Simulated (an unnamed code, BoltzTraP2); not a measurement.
# Carriers in ZnGeS2 (invented, CuAu-ordered zincblende type)

Aim: where do the bands of ZnGeS2 (invented, CuAu-ordered zincblende type) have their extrema, how heavy are electrons and holes, and what Seebeck coefficient follows?

Calculated with the unnamed code; DFT LDA, scalar-relativistic, plane waves, PAW.

Report form: the programs' logs are mostly left out.

## Step 1: The starting structure

Symmetry: P-4m2, No. 115, tetragonal system. Conventional cell: a = 3.740 Å, b = 3.740 Å, c = 5.289 Å, α = 90.00°, β = 90.00°, γ = 90.00°. Nearest to Zn lie 4 S at 2.29 Å. Ge has 4 S at 2.29 Å nearest. Nearest to S lie 2 Zn at 2.29 Å and 2 Ge at 2.29 Å. Farther neighbours and most contacts between anions are not listed.

## Step 2: A first look on a coarse mesh

A cheap first run: it tells metal from semiconductor and sets the mesh and the occupations of what follows.

input.yaml reads:

```yaml
crystal:
  lattice:
    - [3.73955, 0.0, 0.0]
    - [0.0, 3.73955, 0.0]
    - [0.0, 0.0, 5.28853]
  atoms:
    - { symbol: Zn, position: [0.0, 0.0, 0.0] }
    - { symbol: Ge, position: [0.5, 0.5, 0.5] }
    - { symbol: S, position: [0.0, 0.5, 0.25] }
    - { symbol: S, position: [0.5, 0.0, 0.75] }
kpoints:
  mp_grid: { grid: [6, 6, 4] }
hamiltonian:
  xc: lda
scf:
  occupations: { method: gaussian, width: 0.1 }
output:
  forces: true
  stress: true
  eigenvalues: true
```

Run with:

```
$ dft run input.yaml --threads 2 --pin off --max-ram 5120MiB --backend cpu --events-out ev --progress --plain --runs-dir out
```

Elapsed: 1.9 s, on 2 threads of Intel Xeon 6975P-C (Granite Rapids), shared host; peak memory 0.38 GiB; 3.5 s of CPU time.

Numbers from this step:

| Quantity | Value |
| --- | --- |
| free energy | -9201.1691 eV |
| energy at zero smearing | -9201.1656 eV |
| smearing term TS | 0.006989 eV |
| pressure | 14.64 GPa |
| energy per atom | -2300.2914 eV |
| volume per atom | 18.49 Å³ |
| gap on the ground-state mesh | 0 eV |

Force by atom:

```
atom  x (eV/Å)  y (eV/Å)  z (eV/Å)  size
 Zn1      0.00      0.00      0.00  0.00
 Ge2      0.00      0.00      0.00  0.00
  S3      0.00      0.00     -1.67  1.67
  S4      0.00      0.00      1.67  1.67
```

The cell starts compressed (14.6 GPa), and the mesh shows no gap.

## Step 3: Rough relaxation

The start is far from rest, so a rough relaxation on the coarse mesh comes first.

Edit input.yaml of step 2 so:

```diff
@@ -20 +20,6 @@
   eigenvalues: true
+relax:
+  adjacent_minimum: "off"
+  f_tol: 0.05
+  max_steps: 80
+  cell: { stress_tol: 0.5 }
```

It took 18 s on 2 threads; peak memory 0.42 GiB.

Step by step:

```
step  energy less that of the first step (eV)  largest force component (eV/Å)  pressure (GPa)  volume (Å³)
   1                                   0.0000                          1.6728           14.64        73.96
   2                                  -0.6997                          0.9487            6.07        81.31
   3                                  -0.9504                          0.2957            0.74        87.94
   4                                  -0.9957                          0.0333           -0.15        89.30
   5                                  -1.0097                          0.1412           -0.63        89.74
   6                                  -1.0152                          0.0747           -0.51        89.22
   7                                  -1.0171                          0.0009            0.06        88.51
  8*                                  -1.0271                          0.0021            0.23        88.51
```

Relaxation steps marked * repeat the geometry before them on a plane-wave basis chosen anew for their cell, so energy and pressure can jump there.

The run keeps the 8 symmetry operations that it works with, so distortions that break them were not tested.

```
conventional cell, symmetrised  before  after   change
                         a (Å)   3.740  3.869   +3.5 %
                         b (Å)   3.740  3.869   +3.5 %
                         c (Å)   5.289  5.913  +11.8 %
              volume (Å³/atom)   18.49  22.13  +19.7 %
```

The atoms that moved most (Å, as changes of fractional coordinates times the final cell):

```
atom     dx     dy      dz  length
  S4  0.000  0.000   0.217   0.217
  S3  0.000  0.000  -0.217   0.217
```

Final coordinates:

```xyz
4
Lattice="3.8689 0.0000 0.0000 0.0000 3.8689 0.0000 0.0000 0.0000 5.9130" Properties=species:S:1:pos:R:3 pbc="T T T"
Zn    0.0000    0.0000    0.0000
Ge    1.9344    1.9344    2.9565
S     0.0000    1.9344    1.2612
S     1.9344    0.0000    4.6519
```

A gap read on the k-mesh alone can miss the band edges.

Numbers from this step:

```yaml
free_energy: -9202.1962 eV
pressure: 0.2290 GPa
energy_per_atom: -2300.5490 eV
volume_per_atom: 22.13 Å³
vbm_k: -0.5, -0.5, -0.5
cbm_k: -0.5, -0.5, 0
gap_on_the_ground_state_mesh: 0.3289 eV
direct_gap_on_the_ground_state_mesh: 0.9203 eV
```

The relaxation ends with a largest force component of 0.0021 eV/Å and a pressure of 0.23 GPa.

## Step 4: Relaxation

Gaps and masses hang on the geometry, which is therefore relaxed at this level first.

input.yaml reads:

```yaml
crystal:
  lattice:
    - [3.8688763743, 0.0, 0.0]
    - [0.0, 3.8688763743, 0.0]
    - [0.0, 0.0, 5.9130452892]
  atoms:
    - { symbol: Zn, position: [0.0, 0.0, 0.0] }
    - { symbol: Ge, position: [0.5, 0.5, 0.5] }
    - { symbol: S, position: [0.0, 0.5, 0.213286961] }
    - { symbol: S, position: [0.5, 0.0, 0.786713039] }
kpoints:
  mp_grid: { grid: [10, 10, 6] }
hamiltonian:
  xc: lda
scf:
  occupations: { method: gaussian, width: 0.02 }
output:
  forces: true
  stress: true
  eigenvalues: true
  write_density: true
  write_potential: true
  elf: true
  volumetric_format: npy
relax:
  adjacent_minimum: "off"
  f_tol: 0.005
  max_steps: 80
  cell: { stress_tol: 0.05 }
```

Wall time 25 s (2 threads); peak memory 0.51 GiB; 49 s of CPU time.

The steps of the relaxation:

```
step  energy less that of the first step (eV)  largest force component (eV/Å)  pressure (GPa)  volume (Å³)
   1                                   0.0000                          0.0018            0.22        88.51
   2                                  -0.0005                          0.0107            0.01        88.74
   3                                  -0.0007                          0.0107           -0.03        88.72
   4                                  -0.0008                          0.0021           -0.02        88.70
  5*                                  -0.0008                          0.0021           -0.02        88.70
```

Relaxation steps marked * repeat the geometry before them on a plane-wave basis chosen anew for their cell, so energy and pressure can jump there.

Forces are held to the 8 operations that the run works with; a distortion that breaks them can't arise in this run.

```
conventional cell, symmetrised  before  after  change
                         a (Å)   3.869  3.857  -0.3 %
                         b (Å)   3.869  3.857  -0.3 %
                         c (Å)   5.913  5.963  +0.9 %
              volume (Å³/atom)   22.13  22.17  +0.2 %
```

This step gave:

| Property | Result |
| --- | --- |
| free energy | -9202.1990 eV |
| pressure | -0.01606 GPa |
| energy per atom | -2300.5498 eV |
| volume per atom | 22.17 Å³ |
| VBM k | 0, 0, -0.5 |
| gap on the ground-state mesh | 0.3166 eV |
| direct gap on the ground-state mesh | 0.9351 eV |

Electrostatic potential energy in the ac plane at fractional y = 0.500, with atoms of Ge and S within 0.2 Å of it. With pseudopotentials it is smooth inside the atoms' cores, unlike the true potential.

Ten even steps from '0' (-34 eV) to '9' (11 eV), each cell a mean:
```
99999999999999
99999999999999
99999999999999
99999999999999
99999999999999
99999988999999
99998877788999
99987533467899
99985210136899
99874100025899
99874100015899
99875200026899
88887432357888
45788766678865
00378888888620
20168999998501
20168999998401
00379999998610
23689999999852
77899999999987
99999999999999
```
Columns run along a (3.9 Å; values clipped at the 3rd and 97th percentile), rows up along c (6.0 Å). Atoms in or near the plane, at fractional coordinates: Ge at (0.50, 0.50), S at (0.00, 0.21).

Valence density in the ac plane at fractional y = 0.500, with atoms of Ge and S within 0.2 Å of it. It is the smooth field of the valence electrons, not physical close to the nuclei.

Values in e/Å³, 21 rows by 14 columns, each cell a mean:
```
 0  0  0  0  0  0  0  0  0  0  0  0  0  0
 0  0  0  0  0  0  0  0  0  0  0  0  0  0
 0  0  0  0  0  0  0  0  0  0  0  0  0  0
 0  0  0  0  0  0  0  0  0  0  0  0  0  0
 0  0  0  0  0  0  0  0  0  0  0  0  0  0
 0  0  0  0  0  0  0  0  0  0  0  0  0  0
 0  0  0  0  0  0  0  0  0  0  0  0  0  0
 0  0  0  0  0  1  1  1  1  0  0  0  0  0
 0  0  0  0  0  1  4  6  3  1  0  0  0  0
 0  0  0  0  1  4 19 33 14  2  1  0  0  0
 0  0  0  0  1  5 24 41 18  3  1  0  0  0
 0  0  0  0  1  2  8 13  6  1  1  0  0  0
 0  0  0  0  0  1  1  2  1  1  0  0  0  0
 1  1  1  0  0  0  0  0  0  0  0  0  1  1
 1  1  1  1  0  0  0  0  0  0  0  1  1  1
 0  1  1  1  0  0  0  0  0  0  0  1  1  1
 0  1  1  1  0  0  0  0  0  0  0  1  1  1
 1  1  1  1  0  0  0  0  0  0  0  1  1  1
 1  1  1  0  0  0  0  0  0  0  0  0  1  1
 1  0  0  0  0  0  0  0  0  0  0  0  0  1
 0  0  0  0  0  0  0  0  0  0  0  0  0  0
```
Columns run along a (3.9 Å), rows up along c (6.0 Å). Atoms in or near the plane, at fractional coordinates: Ge at (0.50, 0.50), S at (0.00, 0.21).

ELF in the ac plane at fractional y = 0.500, with atoms of Ge and S within 0.2 Å of it. It is the smooth field of the valence electrons, not physical close to the nuclei.

Values, 21 rows by 14 columns, each cell a mean:
```
0.30 0.26 0.18 0.09 0.04 0.02 0.02 0.02 0.02 0.03 0.05 0.12 0.21 0.28
0.12 0.10 0.06 0.04 0.03 0.02 0.03 0.03 0.03 0.02 0.03 0.04 0.07 0.10
0.04 0.03 0.03 0.02 0.03 0.03 0.04 0.04 0.04 0.03 0.02 0.02 0.03 0.03
0.02 0.02 0.02 0.02 0.03 0.05 0.06 0.06 0.05 0.04 0.03 0.02 0.02 0.02
0.01 0.01 0.02 0.03 0.05 0.08 0.09 0.10 0.09 0.07 0.05 0.03 0.02 0.01
0.01 0.01 0.04 0.07 0.13 0.19 0.22 0.23 0.21 0.17 0.11 0.06 0.03 0.01
0.01 0.02 0.08 0.18 0.28 0.34 0.35 0.36 0.35 0.32 0.26 0.15 0.05 0.02
0.02 0.06 0.20 0.37 0.42 0.43 0.40 0.38 0.41 0.43 0.42 0.33 0.14 0.04
0.04 0.09 0.29 0.44 0.46 0.37 0.22 0.16 0.26 0.42 0.46 0.41 0.21 0.07
0.09 0.14 0.32 0.44 0.44 0.23 0.05 0.03 0.08 0.32 0.45 0.42 0.25 0.12
0.23 0.23 0.33 0.42 0.42 0.20 0.04 0.03 0.06 0.29 0.44 0.40 0.29 0.23
0.51 0.46 0.41 0.42 0.43 0.31 0.14 0.09 0.17 0.37 0.43 0.42 0.42 0.47
0.77 0.74 0.63 0.50 0.43 0.41 0.37 0.34 0.38 0.42 0.44 0.54 0.67 0.75
0.84 0.85 0.80 0.66 0.47 0.39 0.39 0.40 0.39 0.40 0.52 0.71 0.83 0.84
0.57 0.73 0.86 0.81 0.59 0.35 0.27 0.27 0.28 0.41 0.67 0.84 0.84 0.69
0.12 0.41 0.81 0.85 0.68 0.36 0.18 0.14 0.20 0.47 0.75 0.86 0.72 0.30
0.05 0.30 0.76 0.84 0.72 0.39 0.14 0.08 0.18 0.52 0.78 0.84 0.65 0.19
0.35 0.57 0.80 0.81 0.69 0.37 0.12 0.05 0.16 0.49 0.74 0.82 0.75 0.50
0.74 0.78 0.80 0.74 0.57 0.27 0.08 0.04 0.11 0.37 0.63 0.77 0.80 0.77
0.77 0.76 0.69 0.56 0.34 0.13 0.04 0.02 0.05 0.19 0.41 0.61 0.72 0.76
0.62 0.58 0.47 0.31 0.15 0.05 0.02 0.02 0.03 0.08 0.19 0.36 0.52 0.60
```
Columns run along a (3.9 Å), rows up along c (6.0 Å). Atoms in or near the plane, at fractional coordinates: Ge at (0.50, 0.50), S at (0.00, 0.21).

## Step 5: Tighter thresholds

The runs that follow take small differences, which need a base closer to rest than an ordinary relaxation gives.

input.yaml reads:

```yaml
crystal:
  lattice:
    - [3.8566229624, 0.0, 0.0]
    - [0.0, 3.8566229624, 0.0]
    - [0.0, 0.0, 5.9634933753]
  atoms:
    - { symbol: Zn, position: [0.0, 0.0, 0.0] }
    - { symbol: Ge, position: [0.5, 0.5, 0.5] }
    - { symbol: S, position: [0.0, 0.5, 0.2134815413] }
    - { symbol: S, position: [0.5, 0.0, 0.7865184587] }
kpoints:
  mp_grid: { grid: [10, 10, 6] }
hamiltonian:
  xc: lda
scf:
  occupations: { method: fixed }
output:
  forces: true
  stress: true
  eigenvalues: true
relax:
  adjacent_minimum: "off"
  f_tol: 0.001
  max_steps: 60
  cell: { stress_tol: 0.01 }
```

Wall time 20 s (2 threads); peak memory 0.5 GiB; 38 s of CPU time.

Little changed from the start: no atom moved by 0.005 Å and no cell edge by 0.1 %.

Numbers from this step:

```
pressure                     : 6.06e-4 GPa
gap on the ground-state mesh : 0.3143 eV
```

## Step 6: Bands over the whole zone

Transport needs the bands over the whole zone. They are solved at fixed density on 16×16×10 points, with empty bands.

input.yaml reads:

```yaml
crystal:
  lattice:
    - [3.8558673643, 0.0, 0.0]
    - [0.0, 3.8558673643, 0.0]
    - [0.0, 0.0, 5.9640862277]
  atoms:
    - { symbol: Zn, position: [0.0, 0.0, 0.0] }
    - { symbol: Ge, position: [0.5, 0.5, 0.5] }
    - { symbol: S, position: [0.0, 0.5, 0.2134495117] }
    - { symbol: S, position: [0.5, 0.0, 0.7865504883] }
kpoints:
  mp_grid: { grid: [10, 10, 6] }
  band_path:
    path:
      - [[0.0, 0.0, 0.0], [0.0, 0.5, 0.0], [0.5, 0.5, 0.0], [0.0, 0.0, 0.0], [0.0, 0.0, 0.5], [0.0, 0.5, 0.5], [0.5, 0.5, 0.5], [0.0, 0.0, 0.5]]
      - [[0.0, 0.5, 0.0], [0.0, 0.5, 0.5]]
      - [[0.5, 0.5, 0.0], [0.5, 0.5, 0.5]]
    npoints: 8
hamiltonian:
  xc: lda
scf:
  occupations: { method: gaussian, width: 0.01 }
  n_extra_bands: 10
output:
  eigenvalues: true
  boltztrap: { nscf_kmesh: [16, 16, 10] }
checkpoint:
  read: start.run
  write: ck
  compress: false
  write_wavefunctions: false
  write_every: 100000
```

Run time: 16 s. Hardware: 2 threads; peak memory 0.62 GiB.

Electronic bands along the path, in eV, zero at the Fermi level of the run; v1 is the highest filled band, c1 the lowest empty one:

```
    point     v4     v3     v2     v1    c1    c2    c3    c4
        Γ  -2.44  -2.44  -1.85  -1.85  0.99  1.82  2.21  2.21
  halfway  -3.39  -3.13  -2.00  -0.71  1.37  2.16  2.50  3.27
        X  -4.30  -2.70  -2.48  -0.26  2.26  2.33  2.88  2.91
  halfway  -4.18  -3.85  -3.61  -0.63  1.12  1.23  3.37  4.01
        M  -4.24  -4.24  -3.78  -1.48  0.16  0.16  2.26  5.26
  halfway  -4.55  -3.32  -3.17  -0.45  0.95  2.24  3.68  4.00
        Γ  -2.44  -2.44  -1.85  -1.85  0.99  1.82  2.21  2.21
  halfway  -3.57  -2.21  -2.21  -0.97  1.04  2.05  2.66  2.66
        Z  -3.25  -2.69  -2.69  -0.16  0.78  2.57  2.65  3.17
  halfway  -3.40  -2.99  -2.56  -0.78  1.38  2.25  2.90  3.16
        R  -2.85  -2.68  -2.46  -2.18  0.35  2.57  2.98  3.52
  halfway  -4.06  -3.76  -3.24  -0.80  1.22  1.73  3.87  4.22
        A  -4.59  -4.59  -4.19  -0.22  1.77  1.77  3.59  4.19
  halfway  -4.22  -3.18  -2.89  -0.63  1.25  2.41  3.44  4.68
        Z  -3.25  -2.69  -2.69  -0.16  0.78  2.57  2.65  3.17
jump to X  -4.30  -2.70  -2.48  -0.26  2.26  2.33  2.88  2.91
  halfway  -3.58  -2.69  -2.47  -1.09  1.22  2.69  2.72  3.31
        R  -2.85  -2.68  -2.46  -2.18  0.35  2.57  2.98  3.52
jump to M  -4.24  -4.24  -3.78  -1.48  0.16  0.16  2.26  5.26
  halfway  -4.43  -4.43  -3.99  -0.89  0.81  0.81  2.96  4.44
        A  -4.59  -4.59  -4.19  -0.22  1.77  1.77  3.59  4.19
```

The path shows an indirect gap of 0.31 eV (valence top between A and Z, conduction bottom at M). The least direct gap is 0.94 eV.

## Step 7: Search between mesh points

An extremum need not lie on a mesh point. Small steps around each candidate give slope and curvature, and a Newton step moves towards the true extremum.

input.yaml, the sections that differ from step 6:

```yaml
kpoints:
  mp_grid: { grid: [10, 10, 6] }
output:
  eigenvalues: true
  eigenstates:
    kpoints:
      - [0.0625, 0.0625, -0.5]
      - [0.09375, 0.0625, -0.5]
      - [0.0625, 0.09375, -0.5]
      - [0.0625, 0.0625, -0.451663873]
      - [0.084597087, 0.084597087, -0.5]
      - [0.084597087, 0.040402913, -0.5]
      - [0.084597087, 0.0625, -0.465821197]
      - [0.084597087, 0.0625, -0.534178803]
      - [0.0625, 0.084597087, -0.465821197]
      - [0.0625, 0.084597087, -0.534178803]
      - [0.03125, 0.0625, -0.5]
      - [0.0625, 0.03125, -0.5]
      - [0.0625, 0.0625, -0.548336127]
      - [0.040402913, 0.040402913, -0.5]
      - [0.040402913, 0.084597087, -0.5]
      - [0.040402913, 0.0625, -0.534178803]
      - [0.040402913, 0.0625, -0.465821197]
      - [0.0625, 0.040402913, -0.534178803]
      - [0.0625, 0.040402913, -0.465821197]
# crystal, hamiltonian, scf, checkpoint: as in step 6
```

Wall time 5.2 s (2 threads); peak memory 0.51 GiB; 10 s of CPU time.

## Step 8: Locating the extrema

input.yaml, the sections that differ from step 7:

```yaml
output:
  eigenvalues: true
  eigenstates:
    kpoints:
      - [0.051237595, 0.051237595, -0.5]
      - [0.061654261, 0.051237595, -0.5]
      - [0.051237595, 0.061654261, -0.5]
      - [0.051237595, 0.051237595, -0.483887958]
      - [0.05860329, 0.05860329, -0.5]
      - [0.05860329, 0.043871899, -0.5]
      - [0.05860329, 0.051237595, -0.488607066]
      - [0.05860329, 0.051237595, -0.511392934]
      - [0.051237595, 0.05860329, -0.488607066]
      - [0.051237595, 0.05860329, -0.511392934]
      - [0.040820928, 0.051237595, -0.5]
      - [0.051237595, 0.040820928, -0.5]
      - [0.051237595, 0.051237595, -0.516112042]
      - [0.043871899, 0.043871899, -0.5]
      - [0.043871899, 0.05860329, -0.5]
      - [0.043871899, 0.051237595, -0.511392934]
      - [0.043871899, 0.051237595, -0.488607066]
      - [0.051237595, 0.043871899, -0.511392934]
      - [0.051237595, 0.043871899, -0.488607066]
# crystal, kpoints, hamiltonian, scf, checkpoint: as in step 7
```

Elapsed: 4.7 s, on 2 threads; peak memory 0.51 GiB; 9.1 s of CPU time.

(Continued in part 2 of 3.)

[Launcher and loader lines and one remark on files are left out of these logs.]

[Logs are printed without paths, hosts, clocks, repeated set-up lines and the standing remarks that a program may print on its own settings, such as how far it seeks lower states.]

[Hosts, paths, dates, database ids (printed as entryN), source tags and the programs' standing remarks are cut or masked in the printed files.]
